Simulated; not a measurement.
**Superlattices: Ga2SbAs by DFT and G0W0**

Aim: follow the gap through superlattices (Ga2SbAs).

Program: an electronic-structure code. Level of theory: PBEsol, HSE06 and G0W0, plane waves, PAW. Results are calculated unless marked as measured.

## Step 1: The structure

The cell holds 12 atoms: 6 Ga, 3 As and 3 Sb. Cell: a = 4.172 Å, b = 4.172 Å, c = 17.591 Å, α = 90.0°, β = 90.0°, γ = 90.0°. It derives from GaAs. Regions: GaAs, 6 atoms (3 Ga and 3 As); GaSb, 6 atoms (3 Ga and 3 Sb). The structure's axis is c.

As a file:

```cif
data_structure
_symmetry_space_group_name_H-M 'P 1'
_symmetry_Int_Tables_number 1
_cell_length_a 4.1723
_cell_length_b 4.1723
_cell_length_c 17.5909
_cell_angle_alpha 90.000
_cell_angle_beta 90.000
_cell_angle_gamma 90.000
_cell_volume 306.22
loop_
_atom_site_label
_atom_site_type_symbol
_atom_site_fract_x
_atom_site_fract_y
_atom_site_fract_z
_atom_site_occupancy
Ga1 Ga 0.00000 0.00000 0.04333 1
As2 As 0.50000 0.00000 0.12071 1
Ga3 Ga 0.50000 0.50000 0.19810 1
As4 As 0.00000 0.50000 0.27526 1
Ga5 Ga 0.00000 0.00000 0.35242 1
As6 As 0.50000 0.00000 0.42981 1
Ga7 Ga 0.50000 0.50000 0.50719 1
Sb8 Sb 0.00000 0.50000 0.59676 1
Ga9 Ga 0.00000 0.00000 0.68587 1
Sb10 Sb 0.50000 0.00000 0.77526 1
Ga11 Ga 0.50000 0.50000 0.86465 1
Sb12 Sb 0.00000 0.50000 0.95376 1
```

The structure was relaxed with PBEsol. Spin-orbit coupling is left out unless a step names it.

## Step 2: Ga2SbAs, (GaAs)3(GaSb)3 along [001]: PBEsol

Levels along a band path, at the cheap level, show where the edges lie and whether the meshes to come will hold them.

This step: DFT, PBEsol, plane waves, PAW; PAW set soft_1.

input.yaml reads:

```yaml
crystal:
  lattice:
    - [4.1722857486, 0.0, 0.0]
    - [0.0, 4.1722857486, 0.0]
    - [0.0, 0.0, 17.590910825]
  atoms:
    - { symbol: Ga, position: [0.0, 0.0, 0.04332547] }
    - { symbol: As, position: [0.5, 0.0, 0.120706701] }
    - { symbol: Ga, position: [0.5, 0.5, 0.1980980825] }
    - { symbol: As, position: [0.0, 0.5, 0.275258005] }
    - { symbol: Ga, position: [0.0, 0.0, 0.3524179275] }
    - { symbol: As, position: [0.5, 0.0, 0.429809309] }
    - { symbol: Ga, position: [0.5, 0.5, 0.50719054] }
    - { symbol: Sb, position: [0.0, 0.5, 0.5967581986] }
    - { symbol: Ga, position: [0.0, 0.0, 0.6858709068] }
    - { symbol: Sb, position: [0.5, 0.0, 0.775258005] }
    - { symbol: Ga, position: [0.5, 0.5, 0.8646451032] }
    - { symbol: Sb, position: [0.0, 0.5, 0.9537578114] }
kpoints:
  mp_grid: { grid: [6, 6, 2] }
  band_path:
    path:
      - [[0.0, 0.0, 0.0], [0.0, 0.5, 0.0], [0.5, 0.5, 0.0], [0.0, 0.0, 0.0], [0.0, 0.0, 0.5], [0.0, 0.5, 0.5], [0.5, 0.5, 0.5], [0.0, 0.0, 0.5]]
      - [[0.0, 0.5, 0.0], [0.0, 0.5, 0.5]]
      - [[0.5, 0.5, 0.0], [0.5, 0.5, 0.5]]
    npoints: 10
hamiltonian:
  xc: pbesol
  pseudopotentials: { kind: paw, paw: { folder: soft_1 }, xc_functional: pbe }
scf:
  occupations: { method: fermi_dirac, width: 0.02 }
  n_extra_bands: 8
output:
  eigenvalues: true
  forces: true
  stress: true
  write_density: true
  write_potential: true
  elf: true
  volumetric_format: npy
```

On the command line:

```sh
$ dft run input.yaml --threads 4 --pin off --max-ram 17510MiB --backend cpu --events-out ev --progress --plain --runs-dir out
```

Numbers of over 12 decimals in the logs are rounded to 6 here.

The log of the run:

```text
scf.n_extra_bands = 8 over 84 filled bands (N_el = 168.0): the run solves 92 bands
Engine: dft, aarch64-unknown-linux-gnu
Pseudopotentials: kind: paw
Pseudopotential: Ga, paw, valence charge 13, recommended cutoff 420 eV (normal), soft_1/Ga.paw
Pseudopotential: As, paw, valence charge 15, recommended cutoff 420 eV (normal), soft_1/As.paw
Pseudopotential: Sb, paw, valence charge 15, recommended cutoff 420 eV (normal), soft_1/Sb.paw
Functional definition: PBEsol
  exchange = pbesol_x
  correlation = pbesol_c
Crystal: 12 atoms, lattice volume = 306.222 Å³
Basis set: ecut = 420 eV, 5955 PW (Γ), exchange–correlation on 60×60×240 points (8 copies of the dense FFT grid, shifted against one another)
Bands: 92, of which v1, the nominal top of the filled ones, is band 84 counted from 1 (83 counted from 0)
Symmetry: 8 space group operations
Space group: P-4m2 (ITA 115), of the structure as read, at distance tolerance 6.7e-5 Å
k-points: 20 of 72
Non-local potential: Ga, projectors of the file, l = 0: 2, l = 1: 2, l = 2: 3, l = 3: 1
Non-local potential: As, projectors of the file, l = 0: 2, l = 1: 2, l = 2: 3, l = 3: 1
Non-local potential: Sb, projectors of the file, l = 0: 2, l = 1: 2, l = 2: 2, l = 3: 1
PAW form: soft (Blöchl's): semilocal exchange-correlation on the pseudo side does not see the compensation charge
PAW frozen core: Ga, regenerated for the run's functional, and the local potential with it (the file was generated under x = pbe(κ = 0.804, μ = 0.219515), c = pbe(β = 0.066725))
PAW frozen core: As, regenerated for the run's functional, and the local potential with it (the file was generated under x = pbe(κ = 0.804, μ = 0.219515), c = pbe(β = 0.066725))
PAW frozen core: Sb, regenerated for the run's functional, and the local potential with it (the file was generated under x = pbe(κ = 0.804, μ = 0.219515), c = pbe(β = 0.066725))
PAW one-centre angular grid: Ga, 590 points (default); XC on 64 Gauss nodes
PAW one-centre angular grid: As, 590 points (default); XC on 64 Gauss nodes
PAW one-centre angular grid: Sb, 590 points (default); XC on 64 Gauss nodes
Initial density: superposition of atomic densities (chi_scale 0.1, normalization cell, long waves kept (reshape's long-wave potential 0.97 eV rms))
Initial wavefunctions: pseudopotential atomic-orbital guess
Functional: x = pbesol(κ = 0.804, μ = 0.123457), c = pbesol(β = 0.046)
SCF iter   1: F=—  HF=-56126.804043 eV  |F-HF|=—  |Δ(HF+E_count)|=         —  Δρ=3.72e-2  dr2=1.42e1  ethr=3.10e-3  ⟨swp⟩=6.2  Hψ=7265  notcnv=0
preconditioner: auto → Kerker (q_TF=auto, 2.469 Å⁻¹)  [metal: Δε(μ)=0.079 eV  Ē_g=12.868 eV  σ=0.020 eV  W_gap=0.49  n_scr=84 (ndim 8)  ℏωp=22.1 eV  f_vac=0.004  D(μ)=0.81/eV (n_scr^D=2)]
[...]
SCF iter   8: F=—  HF=-56125.094077 eV  |F-HF|=—  |Δ(HF+E_count)|=   1.35e-4  Δρ=6.02e-5  dr2=1.91e-5  ethr=1.50e-7  ⟨swp⟩=2.0  Hψ=3282  notcnv=0  defer=51
SCF iter   9: F=—  HF=-56125.094093 eV  |F-HF|=—  |Δ(HF+E_count)|=   1.65e-5  Δρ=2.41e-5  dr2=1.87e-6  ethr=1.14e-8  ⟨swp⟩=2.0  Hψ=3505  notcnv=0  defer=51
SCF iter  10: F=—  HF=-56125.094094 eV  |F-HF|=—  |Δ(HF+E_count)|=   6.11e-7  Δρ=9.57e-6  dr2=2.76e-7  ethr=1.11e-9  ⟨swp⟩=2.0  Hψ=3474  notcnv=0  defer=51
SCF iter  11: F=-56125.094094 eV  HF=-56125.094094 eV  |F-HF|=1.19e-8  |Δ(HF+E_count)|=   1.44e-7  Δρ=4.46e-6  dr2=5.27e-8  ethr=5.95e-11  ⟨swp⟩=15.3  Hψ=15935  notcnv=0
SCF 1 converged in 11 iterations: F = -56125.094094 eV  dr2 = 5.27e-8
[...]
NSCF: frozen V_eff on 93 k-points
SCF converged after 11 iterations
Free energy (F): -56125.094094 eV
Harris-Foulkes:  -56125.094094 eV  (|F-HF|=1.19e-8)
Internal energy: -56125.093006 eV  (E = F + TS)
E sigma→0 (E₀):  -56125.093550 eV
Entropy (-TS):   -0.001088 eV (-0.091 meV/atom)
Fermi energy:    7.897734 eV
--- Per-component energies (eV) ---
  E_band       = -1751.856722
  E_kinetic    = 1456.656462
  E_local      = -21717.761905  (includes V_loc(G=0)·N_el)
  E_nonlocal   = -552.604960
  E_hartree    = 11874.487960
  E_xc         = -879.353985
  E_vxc        = -827.326867  (∫ρ·V_xc dr)
  E_paw        = -31032.458608  (= ΣΔE_a)
  E_vpaw       = -3859.787542  (= ΣTr[D̂ρ^β])
  E_aug_tail   = -0.000861  (compensation charges beyond the density's cutoff)
  E_ewald      = -15283.129840
  E_core_change = 9.072730  (= ΣΔE_core)
  E_smearing   = -0.001088  (= −TS)
  E_closure    = -0.000000  (closes the sum)
  Σ components = -56125.094094   (vs F -56125.094094, Δ=0.00e0)
--- Forces (eV/Å), atoms counted from 1 ---
  atom   1  Ga    -0.00000000     0.00000000    -0.00324329
  atom   2  As     0.00000000     0.00000000     0.00143507
  atom   3  Ga    -0.00000000     0.00000000     0.00037584
  atom   4  As     0.00000000     0.00000000     0.00000000
  atom   5  Ga     0.00000000     0.00000000    -0.00037584
  atom   6  As    -0.00000000     0.00000000    -0.00143507
  atom   7  Ga     0.00000000     0.00000000     0.00324329
  atom   8  Sb    -0.00000000     0.00000000    -0.00122812
  atom   9  Ga    -0.00000000     0.00000000     0.00136393
  atom  10  Sb    -0.00000000     0.00000000     0.00000000
  atom  11  Ga     0.00000000     0.00000000    -0.00136393
  atom  12  Sb    -0.00000000     0.00000000     0.00122812
  max |Σ_I F_I| component: 2.60e-18 eV/Å
--- Stress (GPa, compression-positive) ---
        0.027966       0.000000      -0.000000
        0.000000       0.027966       0.000000
        0.000000       0.000000       0.041903
  P = ⅓ Tr σ = 0.0326 GPa (0.326 kbar)
--- Band table (eV; the first three rows and the last of 20) ---
  k-point 0: bands = [... 80 lower, 6.8599, 7.7482, 7.8632, 7.8904, 7.8904, 8.6254, 8.7183, 9.1194, ... 4 higher]
  k-point 1: bands = [... 80 lower, 7.2289, 7.2289, 7.7297, 7.7297, 8.6001, 8.6581, 9.0999, 9.2112, ... 4 higher]
  k-point 2: bands = [... 80 lower, 6.8338, 6.9285, 7.0743, 7.7989, 8.9193, 9.1663, 9.2607, 9.5945, ... 4 higher]
  k-point 19: bands = [... 80 lower, 4.9127, 4.9798, 5.0306, 5.0316, 9.2842, 9.2842, 9.4774, 9.4901, ... 4 higher]
```

It took 65 s on 4 threads of Arm Neoverse V1, shared host; peak memory 2 GiB; 4.3 min of CPU time.

Reading the cycles: dr2 is the Hartree energy of the density residual (eV), the measure of convergence; HF is the Harris–Foulkes estimate of the energy, which meets the free energy F at convergence.

This step gave:

| Item | Value |
| --- | --- |
| pressure | 0.03261 GPa |
| filled bands | 84 |
| gap | 0 eV |
| valence top at | Γ |
| conduction bottom at | Γ |
| least direct gap | 0 eV |

At this level the bands touch or overlap.

## Step 3: Ga2SbAs, (GaAs)3(GaSb)3 along [001]: HSE06

HSE06 mixes in a quarter of exact exchange at short range. Exchange couples all pairs of k points, which makes a full band path dear, so levels are read on the mesh and at chosen points.

This step: DFT, HSE06, plane waves, PAW; PAW set soft_1.

input.yaml reads:

```yaml
crystal:
  lattice:
    - [4.1722857486, 0.0, 0.0]
    - [0.0, 4.1722857486, 0.0]
    - [0.0, 0.0, 17.590910825]
  atoms:
    - { symbol: Ga, position: [0.0, 0.0, 0.04332547] }
    - { symbol: As, position: [0.5, 0.0, 0.120706701] }
    - { symbol: Ga, position: [0.5, 0.5, 0.1980980825] }
    - { symbol: As, position: [0.0, 0.5, 0.275258005] }
    - { symbol: Ga, position: [0.0, 0.0, 0.3524179275] }
    - { symbol: As, position: [0.5, 0.0, 0.429809309] }
    - { symbol: Ga, position: [0.5, 0.5, 0.50719054] }
    - { symbol: Sb, position: [0.0, 0.5, 0.5967581986] }
    - { symbol: Ga, position: [0.0, 0.0, 0.6858709068] }
    - { symbol: Sb, position: [0.5, 0.0, 0.775258005] }
    - { symbol: Ga, position: [0.5, 0.5, 0.8646451032] }
    - { symbol: Sb, position: [0.0, 0.5, 0.9537578114] }
kpoints:
  mp_grid: { grid: [4, 4, 2] }
hamiltonian:
  xc: hse06
  pseudopotentials: { kind: paw, paw: { folder: soft_1 } }
scf:
  occupations: { method: fermi_dirac, width: 0.03 }
  n_extra_bands: 8
output:
  eigenvalues: true
```

The log of the run:

```text
[...]
Crystal: 12 atoms, lattice volume = 306.222 Å³
Basis set: ecut = 420 eV, 5955 PW (Γ)
Bands: 92, of which v1, the nominal top of the filled ones, is band 84 counted from 1 (83 counted from 0)
Symmetry: 8 space group operations
[...]
k-points: 12 of 32
[...]
SCF iter   1: F=—  HF=-56723.607839 eV  |F-HF|=—  |Δ(HF+E_count)|=         —  Δρ=3.73e-2  dr2=1.39e1  ethr=1.00e-1  ⟨swp⟩=4.8  Hψ=2836  notcnv=0
[...]
SCF iter  14: F=-56722.636690 eV  HF=-56722.636690 eV  |F-HF|=6.55e-11  |Δ(HF+E_count)|=  7.79e-10  Δρ=3.71e-7  dr2=2.10e-10  ethr=2.76e-12  ⟨swp⟩=4.2  Hψ=2865  notcnv=0
SCF 1 converged in 14 iterations: F = -56722.636690 eV  dr2 = 2.10e-10
[...]
Exchange kernel: α = 0.2500, screened, ω = 0.2079 Å⁻¹, Wigner–Seitz truncation, v(0) = 1041.0868 eV·Å³, q-mesh 4×4×2, nearest image of the exchange supercell L = 16.69 Å, pair-density grid 30×30×120, without the augmentation charges, whose exchange is taken in its separable form by FFT convolution over the k-point mesh (the finest that the files' search goes to), smooth part of the exact exchange by density-matrix convolution
Frozen-core exchange: fock
[...]
eigensolver tolerance schedule calibrated: the retry pair's looser diagonalisation under-reported the residual by θ = 0.52 (0.16/decade); ethr = c·dr2/N_el runs at the constant in force after the calibration composes with the one it found (an armed cap, an earlier calibration), c = 3.9e-2
[...]
SCF 2 stopped early in 8 iterations: F = -56742.471806 eV  dr2 = 1.46e-5
hybrid outer 1: dexx = +7.516e-2 eV, tail = 4.44e-4 eV
[...]
Frozen-core exchange: fock
[...]
SCF 3 converged in 5 iterations: F = -56742.471689 eV  dr2 = 5.85e-8
hybrid outer 2: dexx = +1.446e-5 eV, tail = 4.65e-7 eV, Δε = 3.14e-3 eV (about 1.26e-4 eV left of the loop's levels)
hybrid SCF converged: 2 outer / 13 inner (+14 warm-up), last move |dexx| = 1.45e-5 eV, tail = 4.65e-7 eV
Stability not checked: this state was not tested for a lower state beside it, because the functional holds exact exchange (a hybrid, or Hartree-Fock), whose exchange loop this test does not read (fock_operator; see scf.lower_state_search)
Free energy (F): -56742.471688 eV
Frozen-core exchange: fock
[...]
Internal energy: -56742.471688 eV  (E = F + TS)
E sigma→0 (E₀):  -56742.471688 eV
Entropy (-TS):   -0.000000 eV (-0.000 meV/atom)
Fermi energy:    8.103242 eV
[...]
--- Band table (eV; the first three rows and the last of 12) ---
  k-point 0: bands = [... 80 lower, 6.5807, 7.5377, 7.6817, 7.6817, 8.5042, 9.0551, 9.1470, 9.5716, ... 4 higher]
  k-point 1: bands = [... 80 lower, 6.9586, 6.9586, 7.5271, 7.5271, 9.0241, 9.0684, 9.5488, 9.7255, ... 4 higher]
  k-point 2: bands = [... 80 lower, 6.6611, 6.6703, 6.7137, 7.4553, 9.2884, 9.3679, 9.5961, 10.2658, ... 4 higher]
  k-point 11: bands = [... 80 lower, 4.4849, 4.5717, 4.5965, 4.6197, 9.7236, 9.7236, 9.9085, 9.9270, ... 4 higher]
```

The job ended after 2.5 min (4 threads; peak memory 7 GiB; 9.6 min of CPU time).

Numbers from this step:

```
gap                     : 0.8225 eV
valence top at          : k = Γ
conduction bottom at    : k = Γ
least direct gap        : 0.8225 eV
exact-exchange fraction : 0.25
```

The gap stands +0.82 eV against PBEsol.

## Step 4: Ga2SbAs, (GaAs)4(GaSb)4 along [001]: PBEsol

This step: DFT, PBEsol, plane waves, PAW; PAW set soft_1.

input.yaml reads:

```yaml
crystal:
  lattice:
    - [4.1730177172, 0.0, 0.0]
    - [0.0, 4.1730177172, 0.0]
    - [0.0, 0.0, 23.4442829364]
  atoms:
    - { symbol: Ga, position: [0.0, 0.0, 0.0321689898] }
    - { symbol: As, position: [0.5, 0.0, 0.0902070795] }
    - { symbol: Ga, position: [0.5, 0.5, 0.1482606939] }
    - { symbol: As, position: [0.0, 0.5, 0.2060951749] }
    - { symbol: Ga, position: [0.0, 0.0, 0.2640209053] }
    - { symbol: As, position: [0.5, 0.0, 0.3219466357] }
    - { symbol: Ga, position: [0.5, 0.5, 0.3797811167] }
    - { symbol: As, position: [0.0, 0.5, 0.4378347311] }
    - { symbol: Ga, position: [0.0, 0.0, 0.4958728208] }
    - { symbol: Sb, position: [0.5, 0.0, 0.5630726236] }
    - { symbol: Ga, position: [0.5, 0.5, 0.6299005065] }
    - { symbol: Sb, position: [0.0, 0.5, 0.696993] }
    - { symbol: Ga, position: [0.0, 0.0, 0.7640209053] }
    - { symbol: Sb, position: [0.5, 0.0, 0.8310488106] }
    - { symbol: Ga, position: [0.5, 0.5, 0.8981413041] }
    - { symbol: Sb, position: [0.0, 0.5, 0.964969187] }
kpoints:
  mp_grid: { grid: [6, 6, 2] }
  band_path:
    path:
      - [[0.0, 0.0, 0.0], [0.0, 0.5, 0.0], [0.5, 0.5, 0.0], [0.0, 0.0, 0.0], [0.0, 0.0, 0.5], [0.0, 0.5, 0.5], [0.5, 0.5, 0.5], [0.0, 0.0, 0.5]]
      - [[0.0, 0.5, 0.0], [0.0, 0.5, 0.5]]
      - [[0.5, 0.5, 0.0], [0.5, 0.5, 0.5]]
    npoints: 10
hamiltonian:
  xc: pbesol
  pseudopotentials: { kind: paw, paw: { folder: soft_1 }, xc_functional: pbe }
scf:
  occupations: { method: fermi_dirac, width: 0.02 }
  n_extra_bands: 9
output:
  eigenvalues: true
  forces: true
  stress: true
  write_density: true
  write_potential: true
  elf: true
  volumetric_format: npy
```

The log of the run:

```text
[...]
Crystal: 16 atoms, lattice volume = 408.261 Å³
Basis set: ecut = 420 eV, 7903 PW (Γ), exchange–correlation on 60×60×320 points (8 copies of the dense FFT grid, shifted against one another)
Bands: 121, of which v1, the nominal top of the filled ones, is band 112 counted from 1 (111 counted from 0)
Symmetry: 8 space group operations
[...]
k-points: 20 of 72
[...]
k-point 0: bands = [... 108 lower, 7.2124, 7.7500, 7.8784, 7.9262, 7.9262, 8.5902, 8.6107, 8.9773, ... 5 higher]
  k-point 1: bands = [... 108 lower, 7.4059, 7.4059, 7.8640, 7.8640, 8.5534, 8.6087, 8.7763, 8.8395, ... 5 higher]
  k-point 2: bands = [... 108 lower, 7.2236, 7.2298, 7.2387, 7.8431, 8.8731, 8.9956, 9.1079, 9.2009, ... 5 higher]
  k-point 19: bands = [... 108 lower, 5.0148, 5.0349, 5.1081, 5.1081, 9.0495, 9.0587, 9.2643, 9.2643, ... 5 higher]
[key lines of the parts left out:]
SCF converged after 11 iterations
Free energy (F): -74833.476737 eV
Fermi energy:    7.933212 eV
P = ⅓ Tr σ = 0.0301 GPa (0.301 kbar)
```

Run time: 2.3 min. Hardware: 4 threads; peak memory 3.2 GiB; 9.1 min of CPU time.

Numbers from this step:

| Quantity | Value |
| --- | --- |
| pressure | 0.03009 GPa |
| gap | 0 eV |
| valence top at | Γ |
| conduction bottom at | Γ |
| least direct gap | 0 eV |

At this level the bands touch or overlap.

The electronic bands at the labelled points (eV, zero at the top of the highest nominally filled band):

```tsv
point	band 109	band 110	band 111	band 112	band 113	band 114	band 115	band 116
Γ	-0.71	-0.18	-0.05	0.00	0.00	0.66	0.68	1.05
halfway	-0.85	-0.84	-0.68	-0.20	0.75	0.82	1.22	1.36
X	-0.91	-0.91	-0.88	-0.88	0.34	0.36	1.39	1.39
halfway	-2.15	-2.14	-2.08	-2.06	1.58	1.59	1.61	1.61
M	-2.77	-2.76	-2.75	-2.75	0.97	0.98	1.10	1.10
halfway	-1.49	-1.47	-1.37	-1.33	1.33	2.05	2.06	2.40
Γ	-0.71	-0.18	-0.05	0.00	0.00	0.66	0.68	1.05
halfway	-0.60	-0.60	-0.03	-0.03	0.40	0.67	0.69	1.04
Z	-0.52	-0.52	-0.06	-0.06	0.63	0.68	0.85	0.91
halfway	-1.18	-1.16	-0.63	-0.21	0.95	1.10	1.16	1.21
R	-0.91	-0.91	-0.88	-0.88	0.60	0.67	0.90	0.95
halfway	-2.11	-2.11	-2.05	-2.04	1.61	1.62	1.75	1.75
A	-2.91	-2.89	-2.82	-2.82	1.12	1.13	1.34	1.34
halfway	-1.74	-1.66	-1.31	-1.26	1.51	1.89	2.17	2.18
Z	-0.52	-0.52	-0.06	-0.06	0.63	0.68	0.85	0.91
jump to X	-0.91	-0.91	-0.88	-0.88	0.34	0.36	1.39	1.39
halfway	-0.91	-0.91	-0.88	-0.88	0.44	0.48	1.14	1.15
R	-0.91	-0.91	-0.88	-0.88	0.60	0.67	0.90	0.95
jump to M	-2.77	-2.76	-2.75	-2.75	0.97	0.98	1.10	1.10
halfway	-2.81	-2.80	-2.77	-2.77	1.03	1.04	1.17	1.17
A	-2.91	-2.89	-2.82	-2.82	1.12	1.13	1.34	1.34
```

The cell holds 16 atoms: 8 Ga, 4 As and 4 Sb. Its edges and angles: a = 4.173 Å, b = 4.173 Å, c = 23.444 Å, α = 90.0°, β = 90.0°, γ = 90.0°. It derives from GaAs. Regions: GaAs, 8 atoms (4 Ga and 4 As); GaSb, 8 atoms (4 Ga and 4 Sb). The structure's axis is c.

The structure was relaxed with PBEsol.

[end of part 1 of 2]

[Paths, hosts, dates, memory and timing lines, banners, echoed tables and standing remarks are left out of the program output.]

[Logs are printed without paths, hosts, clocks, repeated set-up lines and the standing remarks that a program may print on its own settings, such as how far it seeks lower states.]

[Runs of the session that timed out or met a known fault of the program may be left out.]

[Cells called generated may have been cut or substituted from an entry of the Crystallography Open Database or the Materials Project.]

[Hosts, paths, dates, database ids (printed as entryN), source tags and the programs' standing remarks are cut or masked in the printed files.]
